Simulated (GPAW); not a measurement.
Entries from a set of simulations; values are calculated unless marked as measured.

```cif
data_hfs2
_symmetry_space_group_name_H-M 'P 1'
_symmetry_Int_Tables_number 1
_cell_length_a 3.5649
_cell_length_b 3.5649
_cell_length_c 14.3000
_cell_angle_alpha 90.000
_cell_angle_beta 90.000
_cell_angle_gamma 120.000
_cell_volume 157.39
loop_
_atom_site_label
_atom_site_type_symbol
_atom_site_fract_x
_atom_site_fract_y
_atom_site_fract_z
_atom_site_occupancy
Hf1 Hf 0.00000 0.00000 0.50000 1
S2 S 0.33333 0.66667 0.60063 1
S3 S 0.66667 0.33333 0.39937 1
_calc_subject 'HfS2 (1T monolayer): one start, several treatments of the self-energy'
_calc_method 'DFT, LDA, plane waves, PAW (and 3 further levels or steps)'
_calc_program 'GPAW 26.7.0'
_calc_settings_of_one_run 'cutoff 450 eV, GPAW PAW setups 1.2.1 data release, 9×9×1 k-mesh, nbands 265'
_calc_cost '4 runs, 12 min in all on 4 MPI ranks of Arm Neoverse V1, shared host (the runs of this entry)'
_calc_notes 'The structure was relaxed with LDA. Limits: no spin-orbit coupling. Bands and cutoff are finite, so the gap is not at the basis limit. The miss can reach some tenths of an eV and take either sign; the mesh is an error of its own.'
_calc_one_shot_hse06 '2.162 eV'
_calc_g0w0_extrapolated_in_the_cutoff '2.657 eV'
_calc_one_shot_hartree_fock '7.458 eV'
_calc_known_limits 'not at the basis limit; no spin-orbit coupling'
```

[Paths, hosts, dates, memory and timing lines, banners, echoed tables and standing remarks are left out of the program output.]

[Logs are printed without paths, hosts, clocks, repeated set-up lines and the standing remarks that a program may print on its own settings, such as how far it seeks lower states.]

[Runs of the session that timed out or met a known fault of the program may be left out.]

[Hosts, paths, dates, database ids (printed as entryN), source tags and the programs' standing remarks are cut or masked in the printed files.]
